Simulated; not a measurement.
# LaP (model cell, started as zinc blende): phonon inputs changed

Wanted: the effect of changed and faulty phonon settings on LaP (model cell, started as zinc blende).

Method: DFT PBEsol, scalar-relativistic, plane waves, PAW; PAW set soft_1.

The structure was built from a prototype and need not be the compound's stable phase.

### Step 1. The structure

The structure is cubic, space group F-43m (No. 216). Conventional cell: a = 6.547 Å, b = 6.547 Å, c = 6.547 Å, α = 90.00°, β = 90.00°, γ = 90.00°. La has 4 P at 2.84 Å nearest. Nearest to P lie 4 La at 2.84 Å. Farther neighbours are not listed.

### Step 2. Linear response at the zone centre

The cell comes from relaxations at this level that are not shown. The zone centre comes first: it holds the modes that light can see, as far as symmetry allows. The response to a homogeneous field gives the Born charges and the dielectric tensor, and its change with displacement the Raman tensors.

Contents of input.yaml:

```yaml
crystal:
  lattice:
    - [0.0, 3.273660043, 3.273660043]
    - [3.273660043, 0.0, 3.273660043]
    - [3.273660043, 3.273660043, 0.0]
  atoms:
    - { symbol: La, position: [0.0, 0.0, 0.0] }
    - { symbol: P, position: [0.25, 0.25, 0.25] }
kpoints:
  mp_grid: { grid: [8, 8, 8] }
hamiltonian:
  xc: pbesol
  pseudopotentials: { kind: paw, paw: { folder: soft_1 }, xc_functional: pbe }
scf:
  occupations: { method: fixed }
output:
  eigenvalues: true
phonons:
  method: dfpt
  dielectric: true
  rigid_motions: translations
  raman: true
```

The run is started by

```
$ dft run input.yaml --threads 4 --pin off --max-ram 10240MiB --backend cpu --events-out ev --progress --plain --runs-dir out
```

Numbers of over 12 decimals in the logs are rounded to 6 here.

The program printed:

```text
Engine: dft, aarch64-unknown-linux-gnu
Pseudopotentials: kind: paw
Pseudopotential: La, paw, valence charge 11, recommended cutoff 420 eV (normal), soft_1/La.paw
Pseudopotential: P, paw, valence charge 5, recommended cutoff 420 eV (normal), soft_1/P.paw
Functional definition: PBEsol
  exchange = pbesol_x
  correlation = pbesol_c
Crystal: 2 atoms, lattice volume = 70.167 Å³
Basis set: ecut = 420 eV, 1363 PW (Γ), exchange–correlation on 64×64×64 points (8 copies of the dense FFT grid, shifted against one another)
Bands: 12, of which v1, the nominal top of the filled ones, is band 8 counted from 1 (7 counted from 0)
Symmetry: 24 space group operations
k-points: 95 of 512 (irreducible under 4 space group operations, time reversal used)
Non-local potential: La, projectors of the file, l = 0: 3, l = 1: 2, l = 2: 2, l = 3: 3
Non-local potential: P, projectors of the file, l = 0: 2, l = 1: 2, l = 2: 1
PAW form: soft (Blöchl's): semilocal exchange-correlation on the pseudo side does not see the compensation charge
PAW frozen core: La, regenerated for the run's functional, and the local potential with it (the file was generated under x = pbe(κ = 0.804, μ = 0.219515), c = pbe(β = 0.066725))
PAW frozen core: P, regenerated for the run's functional, and the local potential with it (the file was generated under x = pbe(κ = 0.804, μ = 0.219515), c = pbe(β = 0.066725))
PAW one-centre angular grid: La, 590 points (default); XC on 64 Gauss nodes
PAW one-centre angular grid: P, 110 points (default); XC on 64 Gauss nodes
Initial density: superposition of atomic densities (chi_scale 0.1, normalization cell, long waves kept (reshape's long-wave potential 0.00 eV rms))
Initial wavefunctions: pseudopotential atomic-orbital guess
Functional: x = pbesol(κ = 0.804, μ = 0.123457), c = pbesol(β = 0.046)
SCF iter   1: F=—  HF=-6903.937676 eV  |F-HF|=—  |Δ(HF+E_count)|=         —  Δρ=2.96e-2  dr2=1.38e0  ethr=3.10e-3  ⟨swp⟩=5.3  Hψ=5958  notcnv=0  defer=75
preconditioner: auto → none  [insulator: Δε(μ)=1.968 eV  Ē_g=10.888 eV  n_scr=14 (ndim 8)  ℏωp=16.6 eV  f_vac=0.000  ε∞_Penn≈3.3]
SCF iter   2: F=—  HF=-6903.586033 eV  |F-HF|=—  |Δ(HF+E_count)|=   3.52e-1  Δρ=1.45e-2  dr2=1.90e-1  ethr=3.10e-3  ⟨swp⟩=2.8  Hψ=2661  notcnv=0  defer=99
SCF iter   3: F=—  HF=-6903.551854 eV  |F-HF|=—  |Δ(HF+E_count)|=   3.42e-2  Δρ=6.67e-3  dr2=4.69e-2  ethr=1.19e-3  ⟨swp⟩=3.9  Hψ=2259  notcnv=0  defer=166
SCF iter   4: F=—  HF=-6903.544939 eV  |F-HF|=—  |Δ(HF+E_count)|=   6.92e-3  Δρ=1.59e-3  dr2=1.42e-3  ethr=2.93e-4  ⟨swp⟩=3.1  Hψ=2064  notcnv=0  defer=158
SCF iter   5: F=—  HF=-6903.545495 eV  |F-HF|=—  |Δ(HF+E_count)|=   5.56e-4  Δρ=3.17e-4  dr2=6.24e-5  ethr=8.88e-6  ⟨swp⟩=3.7  Hψ=2629  notcnv=0  defer=182
SCF iter   6: F=—  HF=-6903.545516 eV  |F-HF|=—  |Δ(HF+E_count)|=   2.16e-5  Δρ=1.57e-4  dr2=2.97e-5  ethr=3.90e-7  ⟨swp⟩=2.7  Hψ=2178  notcnv=0  defer=182
SCF iter   7: F=—  HF=-6903.545508 eV  |F-HF|=—  |Δ(HF+E_count)|=   8.36e-6  Δρ=4.90e-5  dr2=2.74e-6  ethr=1.86e-7  ⟨swp⟩=2.0  Hψ=1663  notcnv=0  defer=182
SCF iter   8: F=—  HF=-6903.545507 eV  |F-HF|=—  |Δ(HF+E_count)|=   6.83e-7  Δρ=7.81e-6  dr2=7.42e-8  ethr=1.71e-8  ⟨swp⟩=2.6  Hψ=1827  notcnv=0  defer=121
SCF iter   9: F=—  HF=-6903.545507 eV  |F-HF|=—  |Δ(HF+E_count)|=   9.16e-8  Δρ=8.80e-7  dr2=9.05e-10  ethr=4.64e-10  ⟨swp⟩=2.6  Hψ=2063  notcnv=0  defer=106
SCF iter  10: F=-6903.545507 eV  HF=-6903.545507 eV  |F-HF|=3.27e-11  |Δ(HF+E_count)|=  3.90e-10  Δρ=1.58e-7  dr2=3.95e-11  ethr=1.00e-12  ⟨swp⟩=12.4  Hψ=9220  notcnv=0
SCF 1 converged in 10 iterations: F = -6903.545507 eV  dr2 = 3.95e-11
  greatest PAW one-centre occupation: 0.971 electrons in one spin orbital (limit 2), on the La atom at site 0 (counted from 0), in its partial waves of l = 0
DFPT response loops at Γ: preconditioner auto → none (the input reference at scf.mixing.eps_inf says where Resta's filter doesn't serve); β = 0.50; Broyden in place of MSR1
── the response to a field inside a basis, on 8×8×8 k-points: an SCF that follows is theirs, and a resumed run solves both again ──
Bands: 9, of which v1, the nominal top of the filled ones, is band 8 counted from 1 (7 counted from 0)
k-points: 60
Initial density: handed on by an earlier stage of this run
Initial wavefunctions: pseudopotential atomic-orbital guess (no wavefunctions were taken with the density)
Eigensolver: Dense (60 Hₖ)
SCF iter   1: F=—  HF=-6903.544313 eV  |F-HF|=—  |Δ(HF+E_count)|=         —  Δρ=2.57e-5  dr2=1.20e-7  ethr=1.00e-1
preconditioner: auto → none  [insulator: Δε(μ)=1.442 eV  Ē_g=10.090 eV  n_scr=14 (ndim 8)  ℏωp=16.6 eV  f_vac=0.001  ε∞_Penn≈3.7]
SCF iter   2: F=—  HF=-6903.544313 eV  |F-HF|=—  |Δ(HF+E_count)|=   3.69e-7  Δρ=1.30e-5  dr2=3.10e-8  ethr=7.49e-10
SCF iter   3: F=—  HF=-6903.544313 eV  |F-HF|=—  |Δ(HF+E_count)|=   1.02e-7  Δρ=5.95e-6  dr2=9.32e-9  ethr=1.94e-10
SCF iter   4: F=-6903.544313 eV  HF=-6903.544313 eV  |F-HF|=4.64e-11  |Δ(HF+E_count)|=   2.72e-8  Δρ=2.17e-7  dr2=2.67e-11  ethr=5.83e-11
SCF 1 converged in 4 iterations: F = -6903.544313 eV  dr2 = 2.67e-11
DFPT response loops at Γ: mixed as the last ones told, above
DFPT response loops at Γ: mixed as the last ones told, above
SCF converged after 10 iterations
Free energy (F): -6903.545507 eV
Harris-Foulkes:  -6903.545507 eV  (|F-HF|=3.27e-11)
Internal energy: -6903.545507 eV  (E = F + TS)
E sigma→0 (E₀):  -6903.545507 eV
Fermi energy:    5.851587 eV
--- Per-component energies (eV) ---
  E_band       = -84.519291
  E_kinetic    = 253.610680
  E_local      = -548.280828  (includes V_loc(G=0)·N_el)
  E_nonlocal   = 122.170143
  E_hartree    = 187.741677
  E_xc         = -213.369662
  E_vxc        = -204.826982  (∫ρ·V_xc dr)
  E_paw        = -5872.527510  (= ΣΔE_a)
  E_vpaw       = -82.675603  (= ΣTr[D̂ρ^β])
  E_aug_tail   = -0.000001  (compensation charges beyond the density's cutoff)
  E_ewald      = -833.105139
  E_core_change = 0.215132  (= ΣΔE_core)
  E_smearing   = -0.000000  (= −TS)
  E_closure    = 0.000000  (closes the sum)
  Σ components = -6903.545507   (vs F -6903.545507, Δ=0.00e0)
--- Band table (eV; the first three rows and the last of 95) ---
  k-point 0: bands = [... 4 lower, -2.6109, 4.5322, 4.5322, 4.5322, 7.5146, 8.7197, 8.7197, 8.7197]
  k-point 1: bands = [... 4 lower, -2.5077, 4.4214, 4.6030, 4.6030, 7.8033, 8.5838, 8.5838, 8.7031]
  k-point 2: bands = [... 4 lower, -2.2749, 4.3514, 4.7623, 4.7623, 8.1926, 8.4471, 8.4471, 8.6725]
  k-point 94: bands = [... 4 lower, -1.7551, 4.6238, 4.8154, 5.8516, 7.2563, 8.3763, 8.6036, 8.7050]
--- Phonons (Γ-DFPT): 2 representative perturbations + reference, on 95 of 512 k-points (Σ response iterations 6) ---
  k mesh reduced under 4 symmetry operations, with k and −k counted as one. Each operation leaves every solved perturbation unchanged. A smaller set is not considered because the run solves the response to a homogeneous field
  ASR residual: 1.417e-4 → 0.000e0 eV/Å²; symmetrization residual: 4.354e-7 eV/Å²
  ASR residual per site (eV/Å²): 5.87e-5 1.42e-4
  Γ frequencies (cm⁻¹): 0.00 0.00 0.00 239.56 239.56 239.56
  ε∞ (high-frequency dielectric tensor):
        8.573368     0.000000    -0.000000
        0.000000     8.573368    -0.000000
       -0.000000    -0.000000     8.573368
  ε⁰ (static dielectric tensor: ions relaxed, cell fixed):
       13.586192    -0.000000     0.000000
       -0.000000    13.586192     0.000000
        0.000000     0.000000    13.586192
  ε⁰ − ε∞ (ionic part):
        5.012823    -0.000000     0.000000
       -0.000000     5.012823     0.000000
        0.000000     0.000000     5.012823
  softest optical mode at Γ: 239.56 cm⁻¹; the repairs (sum rule, projections) moved no ω² at Γ by more than (1.13 cm⁻¹)²
  Born effective charges Z* (e; rows j = field, columns β = displacement):
    site 0:
         3.22325    0.00000    0.00000
        -0.00000    3.22325    0.00000
         0.00000    0.00000    3.22325
    site 1:
        -3.22325   -0.00000   -0.00000
         0.00000   -3.22325   -0.00000
        -0.00000   -0.00000   -3.22325
  Z* charge neutrality: 1.211e-3 e pre-enforcement
  solved inside a basis spanned on kpoints, on 8×8×8 k-points transformed towards the longest dipole: ε∞ is read to err by 2.6e-2, Z* by 1.2e-2 e (field_mesh: kpoints solves on kpoints); Z* is corrected for what the basis lacks
  Raman tensors (in the event stream and the table raman_tensors.tsv): an entry may err by 2.6e-1 Å², one of the second-order susceptibility by 5.6e0 pm/V (basis, points and sum rule); their sum over the sites missed zero by 7.260e-5 Å² ahead of its enforcement
  optical modes at Γ without the LO–TO term, one row a degenerate level:
      ω (cm⁻¹)  modes    IR ((D/Å)²/amu)  static Raman (Å⁴/amu)  depolarisation
        239.56      3            28.3921               712.2114           0.750
  optical modes at Γ + LO–TO along q̂ = [1.0000, 0.0000, 0.0000]:
      ω (cm⁻¹)  modes    IR ((D/Å)²/amu)  static Raman (Å⁴/amu)  depolarisation
        239.56      2            18.9280               474.8076           0.750
        301.57      1             9.4640               433.4826           0.750
  optical modes at Γ + LO–TO along q̂ = [0.0000, 1.0000, 0.0000]:
      ω (cm⁻¹)  modes    IR ((D/Å)²/amu)  static Raman (Å⁴/amu)  depolarisation
        239.56      2            18.9280               474.8076           0.750
        301.57      1             9.4640               433.4826           0.750
  optical modes at Γ + LO–TO along q̂ = [0.0000, 0.0000, 1.0000]:
      ω (cm⁻¹)  modes    IR ((D/Å)²/amu)  static Raman (Å⁴/amu)  depolarisation
        239.56      2            18.9280               474.8076           0.750
        301.57      1             9.4640               433.4826           0.750
```

Elapsed: 60 s, on 4 threads of Arm Neoverse V2, shared host; peak memory 0.84 GiB; 3.8 min of CPU time.

Numbers from this step:

| Quantity | Value |
| --- | --- |
| gap on the k-mesh | 1.405 eV |
| volume per atom | 35.08 Å³ |
| sum-rule residual before enforcement | 1.42e-4 eV/Å² |
| miss of the charge sum rule | 0.001211 e |
| estimated error of the dielectric tensor | 0.02646 |
| estimated error of the Born charges | 0.01238 e |
| point group | -43m |
| highest optical mode at the zone centre (no LO-TO term) | 239.6 cm⁻¹ |
| lowest optical zone-centre mode | 239.6 cm⁻¹ |
| mean high-frequency dielectric constant | 8.573 |
| largest Born charge (third of the trace) | 3.223 e |
| mean static dielectric constant | 13.59 |
| top of the zone-centre spectrum with the field | 301.6 cm⁻¹ |

Without the LO-TO term. Patterns of degenerate modes are one choice out of their space. Modes at Γ, with each element's share of the kinetic energy:

| mode | frequency (cm⁻¹) | symmetry | La % | P % |
| --- | --- | --- | --- | --- |
| 1 | 0.0 | acoustic | 82 | 18 |
| 2 | 0.0 | acoustic | 82 | 18 |
| 3 | 0.0 | acoustic | 82 | 18 |
| 4 | 239.6 | T2 | 18 | 82 |
| 5 | 239.6 | T2 | 18 | 82 |
| 6 | 239.6 | T2 | 18 | 82 |

Displacements in mode 4 (239.6 cm⁻¹), the largest set to 1:
```
La1  0.00 -0.04 -0.22
P2   0.00  0.17  1.00
```

Before it was imposed, the acoustic sum rule was missed by 1.4e-4 eV/Å² and the charge sum rule by 0.0012 e. Small misses are needed for a sound result but don't prove that mesh and cutoff are converged. The lowest optical mode is real, 240 cm⁻¹.

### Step 3. Phonons on a q mesh

Stability and thermal properties need the whole zone. Linear response on a 4×4×4 q mesh gives force constants as far as a supercell of that size would, and the tensors from the zone-centre run are typed in so that the long-range dipole term is interpolated apart.

input.yaml, the sections that differ from step 2:

```yaml
phonons:
  method: dfpt
  qmesh: [4, 4, 4]
  temperatures: { t_max: 1000, t_step: 50 }
  qpath:
    path:
      - [[0.0, 0.0, 0.0], [-0.5, -0.5, 0.0], [-0.375, -0.375, 0.25]]
      - [[-0.375, 0.0, 0.375], [0.0, 0.0, 0.0], [0.0, 0.0, 0.5], [-0.5, -0.25, 0.25], [-0.5, -0.5, 0.0]]
    npoints: 10
  non_analytic_term:
    high_frequency_dielectric_tensor: [[8.5734, 0.0, 0.0], [0.0, 8.5734, 0.0], [0.0, 0.0, 8.5734]]
    born_effective_charges:
      - { species: La, tensor: [[3.2232, 0.0, 0.0], [0.0, 3.2232, 0.0], [0.0, 0.0, 3.2232]] }
      - { species: P, tensor: [[-3.2232, 0.0, 0.0], [0.0, -3.2232, 0.0], [0.0, 0.0, -3.2232]] }
    source: "zone-centre run at this cell"
# crystal, kpoints, hamiltonian, scf, output: as in step 2
```

The program printed:

```text
Warning: phonons: the dynamical matrix that this run interpolates holds no multipole term above the dipole-dipole one, and a site of this crystal is no centre of inversion, so its interpolated transverse optical and acoustic branches and sound speeds can stay off near Gamma, and the density of states and the thermodynamics with them. What a run solves at a wave vector of phonons.qpoints, Gamma apart, where the deck admits one, is free of this, and under fd what a larger phonons.supercell samples
[...]
Crystal: 2 atoms, lattice volume = 70.167 Å³
Basis set: ecut = 420 eV, 1363 PW (Γ), exchange–correlation on 64×64×64 points (8 copies of the dense FFT grid, shifted against one another)
Bands: 12, of which v1, the nominal top of the filled ones, is band 8 counted from 1 (7 counted from 0)
Symmetry: 24 space group operations
k-points: 29 of 512 (time reversal used)
[...]
SCF iter   1: F=—  HF=-6903.937735 eV  |F-HF|=—  |Δ(HF+E_count)|=         —  Δρ=2.96e-2  dr2=1.38e0  ethr=3.10e-3  ⟨swp⟩=5.3  Hψ=1829  notcnv=0  defer=22
[...]
SCF iter  11: F=-6903.545507 eV  HF=-6903.545507 eV  |F-HF|=0.00e0  |Δ(HF+E_count)|=  9.09e-13  Δρ=1.21e-8  dr2=8.78e-14  ethr=1.00e-12  ⟨swp⟩=10.2  Hψ=2371  notcnv=0
SCF 1 converged in 11 iterations: F = -6903.545507 eV  dr2 = 8.78e-14
[...]
NSCF: frozen V_eff on 29 k-points
[...]
DFPT response loops at q = (0, 0, 0) (fractional): preconditioner auto → none (the input reference at scf.mixing.eps_inf says where Resta's filter doesn't serve); β = 0.50; Broyden in place of MSR1
[...]
SCF converged after 11 iterations
Free energy (F): -6903.545507 eV
[...]
Internal energy: -6903.545507 eV  (E = F + TS)
E sigma→0 (E₀):  -6903.545507 eV
Fermi energy:    5.851586 eV
[...]
--- Band table (eV; the first three rows and the last of 29) ---
  k-point 0: bands = [... 4 lower, -2.6109, 4.5322, 4.5322, 4.5322, 7.5146, 8.7197, 8.7197, 8.7197]
  k-point 1: bands = [... 4 lower, -2.5077, 4.4214, 4.6030, 4.6030, 7.8033, 8.5838, 8.5838, 8.7031]
  k-point 2: bands = [... 4 lower, -2.2749, 4.3514, 4.7623, 4.7623, 8.1926, 8.4471, 8.4471, 8.6725]
  k-point 28: bands = [... 4 lower, -1.7551, 4.6238, 4.8154, 5.8516, 7.2563, 8.3763, 8.6036, 8.7050]
--- Phonons (Γ-DFPT): 2 representative perturbations + reference (Σ response iterations 6) ---
  ASR residual: 1.163e-5 → 0.000e0 eV/Å²; symmetrization residual: 6.696e-7 eV/Å²
  ASR residual per site (eV/Å²): 1.16e-5 9.99e-6
  Γ frequencies (cm⁻¹): 0.00 0.00 0.00 239.56 239.56 239.56
--- Phonons (arbitrary-q DFPT): 8 irreducible q on the 4×4×4 mesh ---
  q = [0.0000, 0.0000, 0.0000] (star 1, of the zone-centre solve; hermiticity 2.51e-7, symmetrization 8.67e-13): -0.00 0.00 0.00 239.56 239.56 239.56
  q = [0.0000, 0.0000, 0.2500] (star 8, 2 solved perturbations on 288 of 512 k-point pairs; hermiticity 2.40e-7, symmetrization 5.03e-13): 18.64 18.64 83.41 236.22 236.22 290.36
[...]
q = [0.0000, 0.2500, 0.2500] (star 6, 4 solved perturbations in 528 linear systems a pass and spin channel, the states on 164 of 512 k-point pairs; hermiticity 4.03e-7, symmetrization 4.98e-14): 37.03 37.03 88.18 229.78 229.78 291.03
[...]
sum rule: each row above includes the acoustic sum rule's correction from the zone centre's row sums; it moved no ω² by more than (0.30 cm⁻¹)²
  mesh force constants: q→R imaginary residual 1.79e-18; ASR residual 1.163e-5 → 0.000e0 eV/Å²; symmetrization residual 1.998e-15 eV/Å²
  interpolated dispersion: 63 rows × 6 modes
  density of states and harmonic sums: on the 16×16×16 q-mesh, interpolated from the force constants of a 4×4×4 supercell (with the dipole–dipole term of supplied tensors)
  largest difference from the sums on the solved wave vectors: F 6.13e-3 eV, S 8.93e-6 and C_V 2.79e-6 eV/K
  zero-point energy: 0.058848 eV/cell   skipped modes (ω ≤ 0): 10, of them read as no rigid motion or as one in doubt: 7 (1.367e-2 modes/cell left out, lowest -4.89 cm⁻¹)   left out of the sums: 2.40e-3 of the cell's modes: C_V's classical limit lies that fraction below 3 k_B per atom; for a crystal, a wire or a layer, F and S can be off by more, and a phonons.interpolated_qmesh denser along its periods is the remedy for the sampling
```

Wall time 1.7 min (4 threads); peak memory 1.3 GiB.

This step gave:

```yaml
sum_rule_residual_before_enforcement: 1.16e-5 eV/Å²
lowest_frequency_on_the_path: -4.391 cm⁻¹
highest_frequency_on_the_path_or_at_a_solved_wavevector: 301.6 cm⁻¹
lowest_mode_on_the_q_mesh_acoustic_modes_at_gamma_apart: 18.64 cm⁻¹
```

Frequencies (cm⁻¹) solved at each irreducible wavevector; negative means imaginary. Frequencies by wavevector, by row:

| q in reciprocal lattice units | star | mode 1 | mode 2 | mode 3 | mode 4 | mode 5 | mode 6 |
| --- | --- | --- | --- | --- | --- | --- | --- |
| 0 0 0 | 1 | 0 | 0 | 0 | 239.6 | 239.6 | 239.6 |
| 0 0 0.25 | 8 | 18.6 | 18.6 | 83.4 | 236.2 | 236.2 | 290.4 |
| 0 0 -0.5 | 4 | 27.8 | 27.8 | 131.8 | 232.7 | 232.7 | 270.8 |
| 0 0.25 0.25 | 6 | 37 | 37 | 88.2 | 229.8 | 229.8 | 291 |
| 0 0.25 -0.5 | 24 | 46.5 | 72.9 | 124.7 | 225.4 | 229 | 271.1 |
| 0 0.25 -0.25 | 12 | 32.6 | 73.4 | 111 | 231.9 | 231.9 | 274.7 |
| 0 -0.5 -0.5 | 3 | 60 | 60 | 138.8 | 218 | 218 | 272 |
| 0.25 -0.5 -0.25 | 6 | 73.7 | 81.1 | 128.4 | 219.6 | 232.5 | 262.6 |

Symmetry leaves 8 wavevectors to solve. The lowest mode among them, the acoustic zeros apart, lies at q = (0, 0, 0.25) and is real, 18.6 cm⁻¹.

(Part 1 of 3 ends here.)

[Logs are printed without paths, hosts, clocks, repeated set-up lines and the standing remarks that a program may print on its own settings, such as how far it seeks lower states.]

[Hosts, paths, dates, database ids (printed as entryN), source tags and the programs' standing remarks are cut or masked in the printed files.]
